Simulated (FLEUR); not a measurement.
## How the volume moves the moments of CoO

How does the volume change the magnetic state of CoO?

Calculated with FLEUR MaX-R8.1; LDA (VWN) with U = 3.5 eV on Co d; all-electron FLAPW, Dirac cores, scalar-relativistic bands.

## Step 1: The structure

Symmetry: Fm-3m, No. 225, cubic system. Conventional cell: a = 4.263 Å, b = 4.263 Å, c = 4.263 Å, α = 90.00°, β = 90.00°, γ = 90.00°. Nearest to Co lie 6 O at 2.13 Å. Nearest to O lie 6 Co at 2.13 Å. Farther neighbours and most contacts between anions are not listed.

As a file:

```xyz
2
Lattice="0.0000 2.1315 2.1315 2.1315 0.0000 2.1315 2.1315 2.1315 0.0000" Properties=species:S:1:pos:R:3 pbc="T T T"
Co    0.0000    0.0000    0.0000
O     2.1315    2.1315    2.1315
```

## Step 2: Factor 1, start ferro +

The scan starts at the cell as given. A Hubbard U acts on the open shell, since semilocal functionals spread its electrons too much.

All lengths change alike; the factor is that of the volume. Atoms keep their fractional places. Spheres, Kmax and the mesh are the same at all points, the spheres being those of the tightest cell. inpgen writes inp.xml from crystal.txt; cutoffs, mixing, functional, smearing and local orbitals are then set in the file. The k list default-1 (kpts.xml, not shown) is a Γ-centred 8×8×8 mesh; where the ranks do not divide the number of points, some are split in two of half the weight.

File inp.xml:

```
<?xml version="1.0" encoding="UTF-8" standalone="no"?>
<fleurInput fleurInputVersion="0.39">
   <comment>
      CoO
   </comment>
   <calculationSetup>
      <cutoffs Kmax="4.4" Gmax="13.2" GmaxXC="13.2" numbands="0"/>
      <scfLoop itmax="110" minDistance="0.0001" maxIterBroyd="15" imix="Anderson" alpha="0.05" precondParam="0.0" spinf="2.0" sdNocoIR="T"/>
      <coreElectrons ctail="T" frcor="F" kcrel="0" coretail_lmax="0"/>
      <xcFunctional name="vwn" relativisticCorrections="F"/>
      <magnetism jspins="2"/>
      <soc l_soc="F" theta="0.0" phi="0.0" spav="F"/>
      <expertModes spex="0" secvar="F"/>
      <geometryOptimization l_f="F" forcealpha="1.0" forcemix="BFGS" epsdisp="0.00001" epsforce="0.00001"/>
      <ldaU l_linMix="F" mixParam="0.05" spinf="1.0"/>
   </calculationSetup>
   <cell>
      <bzIntegration valenceElectrons="23.0" mode="hist" fermiSmearingEnergy="0.00183747">
         <kPointListSelection listName="default-1"/>
         <xi:include xmlns:xi="http://www.w3.org/2001/XInclude" href="kpts.xml"> </xi:include>
      </bzIntegration>
      <xi:include xmlns:xi="http://www.w3.org/2001/XInclude" href="sym.xml"> </xi:include>
      <bulkLattice scale="1.0">
         <bravaisMatrix>
            <row-1>    0.0000000000000000     4.0279512345848998     4.0279512345848998</row-1>
            <row-2>    4.0279512345848998     0.0000000000000000     4.0279512345848998</row-2>
            <row-3>    4.0279512345848998     4.0279512345848998     0.0000000000000000</row-3>
         </bravaisMatrix>
      </bulkLattice>
   </cell>
   <atomSpecies>
      <species name="Cobalt (Co3.000" element="Co" atomicNumber="27">
         <mtSphere radius="2.4" gridPoints="793" logIncrement="0.015"/>
         <atomicCutoffs lmax="10" lnonsphr="8"/>
         <electronConfig flipSpins="F">
            <coreConfig>(1s1/2) (2s1/2) (2p1/2) (2p3/2)</coreConfig>
            <valenceConfig>(3s1/2) (3p1/2) (3p3/2) (4s1/2) (3d3/2) (3d5/2)</valenceConfig>
            <stateOccupation state="(3d3/2)" spinUp="2.0" spinDown="0.8"/>
            <stateOccupation state="(3d5/2)" spinUp="3.0" spinDown="1.2"/>
         </electronConfig>
         <energyParameters s="4" p="4" d="3" f="4"/>
         <ldaU l="2" U="3.5" J="0.0" l_amf="F"/>
         <lo type="SCLO" l="0" n="3" eDeriv="0"/>
         <lo type="SCLO" l="1" n="3" eDeriv="0"/>
      </species>
      <species name="Oxygen (O)" element="O" atomicNumber="8">
         <mtSphere radius="1.36" gridPoints="451" logIncrement="0.023"/>
         <atomicCutoffs lmax="6" lnonsphr="4"/>
         <electronConfig flipSpins="F">
            <coreConfig>(1s1/2)</coreConfig>
            <valenceConfig>(2s1/2) (2p1/2) (2p3/2)</valenceConfig>
            <stateOccupation state="(2p1/2)" spinUp="0.666667" spinDown="0.666667"/>
            <stateOccupation state="(2p3/2)" spinUp="1.333333" spinDown="1.333333"/>
         </electronConfig>
         <energyParameters s="2" p="2" d="3" f="4"/>
      </species>
   </atomSpecies>
   <atomGroups>
      <atomGroup species="Cobalt (Co3.000">
         <relPos label="                   1">.0000000000 .0000000000 .0000000000</relPos>
         <force calculate="T" relaxXYZ="TTT"/>
      </atomGroup>
      <atomGroup species="Oxygen (O)">
         <relPos label="                   2">1.000/2.000 1.000/2.000 1.000/2.000</relPos>
         <force calculate="T" relaxXYZ="TTT"/>
      </atomGroup>
   </atomGroups>
   <output dos="F" band="F" slice="F">
      <bandDOS minEnergy="-.5*Htr" maxEnergy="0.5*Htr" sigma="0.015" storeEVData="T"/>
      <plotting iplot="0" polar="F">
         <plot TwoD="T" vec1="  1.0  0.0  0.0" vec2="  0.0  1.0  0.0" vec3="  0.0  0.0  1.0" zero="  0.0  0.0  0.0" file="plot"/>
      </plotting>
      <moessbauerParams electricFieldGradient="F" isomerShift="F" coreHyperfine="F" valenceHyperfine="F"/>
   </output>
</fleurInput>
```

File crystal.txt:

```
CoO
&input film=F cartesian=F /
0.00000000000  2.13150000000  2.13150000000
2.13150000000  0.00000000000  2.13150000000
2.13150000000  2.13150000000  0.00000000000
1.8897261246
1.0 1.0 1.0

2
27 0.00000000000  0.00000000000  0.00000000000 : 3.000
8 0.50000000000  0.50000000000  0.50000000000

&kpt div1=8 div2=8 div3=8 gamma=T /
```

Launch:

```
OMP_NUM_THREADS=1 inpgen -f crystal.txt > inpgen.log  # inp.xml is then edited as shown
OMP_NUM_THREADS=1 mpirun -n 4 fleur_MPI > fleur.log
```

The log of the run:

```text
Welcome to FLEUR        (www.flapw.de)
      MaX-Release 8.1          (www.max-centre.eu)

 ========== k-point set info ==========
 Selected k-point list: default-1
 k-point list type: mesh
 0 x 0 x 0
 Number of k points: 32

 ------------Calculation Setup---------------------------
 Number of MPI-tasks      :            4
 Number of PE/node        :            4
 Number of OMP-threads    :            1
 k-points in parallel     :            4
 pe's per k-point         :            1
 No of k-point loops      :            8
 Eigenvalue solver        :       lapack
 Number of basis functions:          212
 Approximate size of matrices (H+S) per k-point:         0.001 GB
 --------------------------------------------------------
 no density matrix found ... skipping LDA+U
 Reset of history
 Iteration:     1   Distance:      22.27039767 me/bohr^3
 Iteration:     2   Distance:      24.53433503 me/bohr^3
 Iteration:     3   Distance:      22.16603069 me/bohr^3
 Iteration:     4   Distance:      17.28420999 me/bohr^3
 Iteration:     5   Distance:      25.03386905 me/bohr^3
 Iteration:     6   Distance:       6.35823801 me/bohr^3
 Iteration:     7   Distance:       5.79719160 me/bohr^3
 Iteration:     8   Distance:       1.35094027 me/bohr^3
 Iteration:     9   Distance:       1.10955414 me/bohr^3
 Iteration:    10   Distance:       0.26018691 me/bohr^3
 Iteration:    11   Distance:       0.18454072 me/bohr^3
 Iteration:    12   Distance:       0.03959659 me/bohr^3
 Iteration:    13   Distance:       0.02689323 me/bohr^3
 Iteration:    14   Distance:       0.00258877 me/bohr^3
 Iteration:    15   Distance:       0.00237097 me/bohr^3
 Iteration:    16   Distance:       0.00047898 me/bohr^3
 Iteration:    17   Distance:       0.00045257 me/bohr^3
 Iteration:    18   Distance:       0.00033637 me/bohr^3
 Iteration:    19   Distance:       0.00011002 me/bohr^3
 Iteration:    20   Distance:       0.00003262 me/bohr^3

 ********************************************************************
 Run finished successfully
 Stop message:
   all done
 ********************************************************************

--- out.xml (last complete iteration) ---
<iteration numberForCurrentRun="   20" overallNumber="   20">
         [... left out ...]
         <bandgap value="0.0015635784" units="eV"/>
         <sumValenceSingleParticleEnergies value="-16.0780482374" units="Htr"/>
         <FermiEnergy value="0.2921437410" units="Htr"/>
         <valenceDensity>
            <mtCharges spin="1">
               <mtCharge atomType="1" total="9.3389755" s="1.1673484" p="3.1966407" d="4.9202771" f="0.0397067"/>
               <mtCharge atomType="2" total="2.2710122" s="0.6803140" p="1.5870460" d="0.0032206" f="0.0003699"/>
            </mtCharges>
            <mtCharges spin="2">
               <mtCharge atomType="1" total="6.6309618" s="1.1470448" p="3.1793846" d="2.2548436" f="0.0369856"/>
               <mtCharge atomType="2" total="2.0223032" s="0.6550437" p="1.3647875" d="0.0022151" f="0.0002296"/>
            </mtCharges>
            <spinDependentCharge spin="1" total="12.9997410" interstitial="1.3897533" mtSpheres="11.6099877"/>
            <spinDependentCharge spin="2" total="10.0002590" interstitial="1.3469941" mtSpheres="8.6532650"/>
            <totalCharge value="23.0000000001"/>
         </valenceDensity>
         [... left out ...]
         <magneticMomentsInMTSpheres units="muBohr">
            <globalMagMoment atomType="1" vec="0.00000   0.00000   2.70801"/>
            <localMagMoment atomType="1" vec="0.00000   0.00000   2.70801"/>
            <globalMagMoment atomType="2" vec="0.00000   0.00000   0.24871"/>
            <localMagMoment atomType="2" vec="0.00000   0.00000   0.24871"/>
         </magneticMomentsInMTSpheres>
         [... left out ...]
         <totalEnergy value="    -1465.8477086790" units="Htr">
            <sumOfEigenvalues value="     -838.9535558734">
               <coreElectrons value="-822.8755076360"/>
               <valenceElectrons value="-16.0780482374"/>
            </sumOfEigenvalues>
            <densityCoulombPotentialIntegral value="-2237.4137458437"/>
            <densityEffectivePotentialIntegral value="-2323.9356433083"/>
            <chargeDenXCDenIntegral value="-65.3936794659"/>
            <FockExchangeEnergyValence value="0.0000000000"/>
            <FockExchangeEnergyCore value="0.0000000000"/>
         [... left out ...]
            <dftUCorrection value="-0.3956213734"/>
            <tkbTimesEntropy value="0.0012650742"/>
            <freeEnergy value="-1465.8489737531"/>
            <extrapolationTo0K value="-1465.8483412160"/>
         </totalEnergy>
         [... left out ...]
         <ldaUDensityMatrixConvergence>
            <distance spin="1" distance="0.000000"/>
            <distance spin="2" distance="0.000000"/>
         </ldaUDensityMatrixConvergence>
         <densityConvergence units="me/bohr^3">
            <chargeDensity spin="1" distance="0.0000205893"/>
            <chargeDensity spin="2" distance="0.0000219975"/>
            <overallChargeDensity distance="0.0000326199"/>
            <spinDensity distance="0.0000274145"/>
         </densityConvergence>
      </iteration>
```

Run time: 8.1 s. Hardware: 4 MPI ranks of Arm Neoverse V2, shared host; peak memory 0.2 GiB; 32 s of CPU time.

Numbers from this step:

- free energy: -39887.7826 eV
- program's band gap on this mesh (in a metal only a level spacing): 0.001564 eV
- magnetization: 2.999 μB
- final state: ferromagnetic
- largest moment: 2.708 μB

After 20 cycles the largest moment stands at 2.71 μB.

## Step 3: Factor 1, start antiferro q=(0,0,1/2) +-

The k list default-1 (kpts.xml, not shown) is a Γ-centred 8×8×4 mesh.

Changes to inp.xml since step 2:

```diff
@@ -17,3 +17,3 @@
    <cell>
-      <bzIntegration valenceElectrons="23.0" mode="hist" fermiSmearingEnergy="0.00183747">
+      <bzIntegration valenceElectrons="46.0" mode="hist" fermiSmearingEnergy="0.00183747">
          <kPointListSelection listName="default-1"/>
@@ -26,3 +26,3 @@
             <row-2>    4.0279512345848998     0.0000000000000000     4.0279512345848998</row-2>
-            <row-3>    4.0279512345848998     4.0279512345848998     0.0000000000000000</row-3>
+            <row-3>    8.0559024691697996     8.0559024691697996     0.0000000000000000</row-3>
          </bravaisMatrix>
@@ -39,2 +39,16 @@
             <stateOccupation state="(3d5/2)" spinUp="3.0" spinDown="1.2"/>
+         </electronConfig>
+         <energyParameters s="4" p="4" d="3" f="4"/>
+         <ldaU l="2" U="3.5" J="0.0" l_amf="F"/>
+         <lo type="SCLO" l="0" n="3" eDeriv="0"/>
+         <lo type="SCLO" l="1" n="3" eDeriv="0"/>
+      </species>
+      <species name="Cobalt (Co-3.000" element="Co" atomicNumber="27">
+         <mtSphere radius="2.4" gridPoints="793" logIncrement="0.015"/>
+         <atomicCutoffs lmax="10" lnonsphr="8"/>
+         <electronConfig flipSpins="F">
+            <coreConfig>(1s1/2) (2s1/2) (2p1/2) (2p3/2)</coreConfig>
+            <valenceConfig>(3s1/2) (3p1/2) (3p3/2) (4s1/2) (3d3/2) (3d5/2)</valenceConfig>
+            <stateOccupation state="(3d3/2)" spinUp="0.8" spinDown="2.0"/>
+            <stateOccupation state="(3d5/2)" spinUp="1.2" spinDown="3.0"/>
          </electronConfig>
@@ -62,4 +76,9 @@
       </atomGroup>
+      <atomGroup species="Cobalt (Co-3.000">
+         <relPos label="                   2">.0000000000 .0000000000 1.000/2.000</relPos>
+         <force calculate="T" relaxXYZ="TTT"/>
+      </atomGroup>
       <atomGroup species="Oxygen (O)">
-         <relPos label="                   2">1.000/2.000 1.000/2.000 1.000/2.000</relPos>
+         <relPos label="                   3">1.000/2.000 1.000/2.000 1.000/4.000</relPos>
+         <relPos label="                   4">1.000/2.000 1.000/2.000 -1.000/4.000</relPos>
          <force calculate="T" relaxXYZ="TTT"/>
```

File crystal.txt:

```
CoO
&input film=F cartesian=F /
0.00000000000  2.13150000000  2.13150000000
2.13150000000  0.00000000000  2.13150000000
4.26300000000  4.26300000000  0.00000000000
1.8897261246
1.0 1.0 1.0

4
27 0.00000000000  0.00000000000  0.00000000000 : 3.000
27 0.00000000000  0.00000000000  0.50000000000 : -3.000
8 0.50000000000  0.50000000000  0.25000000000
8 0.50000000000  0.50000000000  0.75000000000

&kpt div1=8 div2=8 div3=4 gamma=T /
```

The log of the run:

```text
[banner, memory and clock lines left out]
Welcome to FLEUR        (www.flapw.de)
      MaX-Release 8.1          (www.max-centre.eu)

 ========== k-point set info ==========
 Selected k-point list: default-1
 k-point list type: mesh
 0 x 0 x 0
 Number of k points: 80

 [... set-up left out ...]
 no density matrix found ... skipping LDA+U
 Reset of history
 Iteration:     1   Distance:      24.90585354 me/bohr^3
 Iteration:     2   Distance:      24.36680956 me/bohr^3
 Iteration:     3   Distance:      22.03918278 me/bohr^3
 Iteration:     4   Distance:      14.63846118 me/bohr^3
 Iteration:     5   Distance:      13.70563107 me/bohr^3
 Iteration:     6   Distance:       8.42499450 me/bohr^3
 Iteration:     7   Distance:       9.31298688 me/bohr^3
 Iteration:     8   Distance:       7.85333206 me/bohr^3
[... lines left out ...]
[... 13 iterations left out ...]
[... lines left out ...]
 Iteration:    28   Distance:       0.00059751 me/bohr^3
 Iteration:    29   Distance:       0.00053591 me/bohr^3
 Iteration:    30   Distance:       0.00015743 me/bohr^3
 Iteration:    31   Distance:       0.00016973 me/bohr^3
 Iteration:    32   Distance:       0.00018367 me/bohr^3
 Iteration:    33   Distance:       0.00003719 me/bohr^3

 ********************************************************************
 Run finished successfully
 Stop message:
   all done
 ********************************************************************

--- out.xml (last complete iteration) ---
<iteration numberForCurrentRun="   33" overallNumber="   33">
         [... left out ...]
         <bandgap value="0.0000000071" units="eV"/>
         <sumValenceSingleParticleEnergies value="-32.0932880529" units="Htr"/>
         <FermiEnergy value="0.2910325590" units="Htr"/>
         [... left out ...]
         <magneticMomentsInMTSpheres units="muBohr">
            <globalMagMoment atomType="1" vec="0.00000   0.00000   2.60660"/>
            <globalMagMoment atomType="2" vec="0.00000   0.00000  -2.60660"/>
            <globalMagMoment atomType="3" vec="0.00000   0.00000   0.00000"/>
         </magneticMomentsInMTSpheres>
         [... left out ...]
         <totalEnergy value="    -2931.6992440554" units="Htr">
            <sumOfEigenvalues value="    -1677.8029916808">
               <coreElectrons value="-1645.7097036279"/>
               <valenceElectrons value="-32.0932880529"/>
            </sumOfEigenvalues>
         [... left out ...]
            <freeEnergy value="-2931.7016566166"/>
            <extrapolationTo0K value="-2931.7004503360"/>
         </totalEnergy>
         [... left out ...]
         <ldaUDensityMatrixConvergence>
            <distance spin="1" distance="0.000003"/>
            <distance spin="2" distance="0.000003"/>
         </ldaUDensityMatrixConvergence>
         <densityConvergence units="me/bohr^3">
            <chargeDensity spin="1" distance="0.0000244826"/>
            <chargeDensity spin="2" distance="0.0000231816"/>
            <overallChargeDensity distance="0.0000371882"/>
            <spinDensity distance="0.0000298430"/>
         </densityConvergence>
      </iteration>
```

Elapsed: 98 s, on 4 MPI ranks; peak memory 0.36 GiB; 6.5 min of CPU time.

Spin moment in the muffin-tin sphere by atom:

```tsv
atom	spin moment in the muffin-tin sphere (μB)
Co1	2.61
Co2	-2.61
O3	0.00
O4	0.00
```

Read from the output:

```
free energy                                                       : -79775.6661 eV
program's band gap on this mesh (in a metal only a level spacing) : 7.10e-9 eV
magnetization                                                     : 0 μB
final state                                                       : antiferromagnetic
```

After 33 cycles the largest moment stands at 2.61 μB.

(Part 1 of 2 ends here.)

[Logs and program files are shortened in this print: banners, set-up blocks, solver, clock and traceback lines can be left out without a mark of their own.]

[Logs are printed without paths, hosts, clocks, repeated set-up lines and the standing remarks that a program may print on its own settings, such as how far it seeks lower states.]

[Hosts, paths, dates, database ids (printed as entryN), source tags and the programs' standing remarks are cut or masked in the printed files.]

[Where a cell is said to come from a database of computed structures, the database is the Materials Project.]
